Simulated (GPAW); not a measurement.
## Pb chain with one Co atom in line: current against bias, fitted and tested on a withheld row

System: Pb chain with one Co atom in line, 12 Pb and 1 Co in the cell. Cell as run: a = 9.000, b = 9.000, c = 36.869 Å, angles 90.0, 90.0, 90.0°, 13 atoms. From the study “A Pb chain with one Co atom in line: relaxation, then transmission at several levels”.

Method: GPAW LCAO, PAW setups; relaxation of the junction within the symmetry of its start, lead ends held; GPAW LCAO, PAW setups; Landauer transmission from Green's functions with principal layers (ASE), zero bias (GPAW 26.7.0). Settings shared by all rows: DZP basis, PBE, grid spacing 0.18 Å, smearing width 0.1 eV, energies (-2, 2, 0.025) eV, broadening 0.0001 eV, 1×1×2 SCF mesh, 13 k-points along the leads, period 8.7 Å, temperature 300 K, collinear spin, starting moments on Co, summing to 2 μB. The leads kept an estimated spacing and the cell its length, so the junction may be under some tension or compression. The geometry comes from the orbital basis, which tends to overbind, and kept the symmetry of the start, so a structure of lower symmetry may lie lower. Spin-orbit coupling is left out, which matters for the heavy atoms here. The currents use the zero-bias T(E) throughout, which holds only while the bias is small against the distance to the nearest feature. One magnetic start was tried; another order may lie lower.

Current through one cell, from the zero-bias transmission. not self-consistent under bias; the bias window is split evenly.

The table, with one value held back:

```
bias (V)  current (μA)
     0.1          13.6
     0.2          27.4
     0.5          72.3
       1             ?
     1.5         221.3
       2         276.3
```

Q: Choose a law, fit it, and give the withheld current (bias = 1 V).

**Law.** With a transmission fixed at zero bias and a window split evenly, the current is odd in the bias: the first term is the conductance and the next ones follow the change of the transmission across the window. In symbols, I = c1 V + c3 V³ + c5 V⁵, with current in μA.

**Fit.** Least squares on 5 rows gives c1 = 141.743, c3 = 7.0675 and c5 = -1.9917.

```
bias (V)  computed     fit  computed − fit
     0.1      13.6   14.18           -0.58
     0.2      27.4   28.40           -1.00
     0.5      72.3   71.69            0.61
     1.5     221.3  221.34           -0.04
       2     276.3  276.29            0.01
```

In this fit the linear term is a conductance of 1.83 G₀ (G₀ = 77.48 μS).

**Prediction.** At bias = 1 V the law predicts 146.82 μA. The computed value is 152.5 μA, 5.68 above the prediction (3.9 % of it). The row lies between fitted rows, so this is an interpolation. The miss is 9.7 times the rms residual of the fit, 0.59.

So the prediction fails: the law follows the fitted rows but not this one.

Run time: 9.2 min on 1 thread of Arm Neoverse V1, shared host (GPAW, transmission, PBE, LCAO, spin-polarised, CoPb12, 13 atoms, k-mesh 1×1×2, basis dzp, transverse mesh 1×1).

[Logs are printed without paths, hosts, clocks, repeated set-up lines and the standing remarks that a program may print on its own settings, such as how far it seeks lower states.]

[Hosts, paths, dates, database ids (printed as entryN), source tags and the programs' standing remarks are cut or masked in the printed files.]
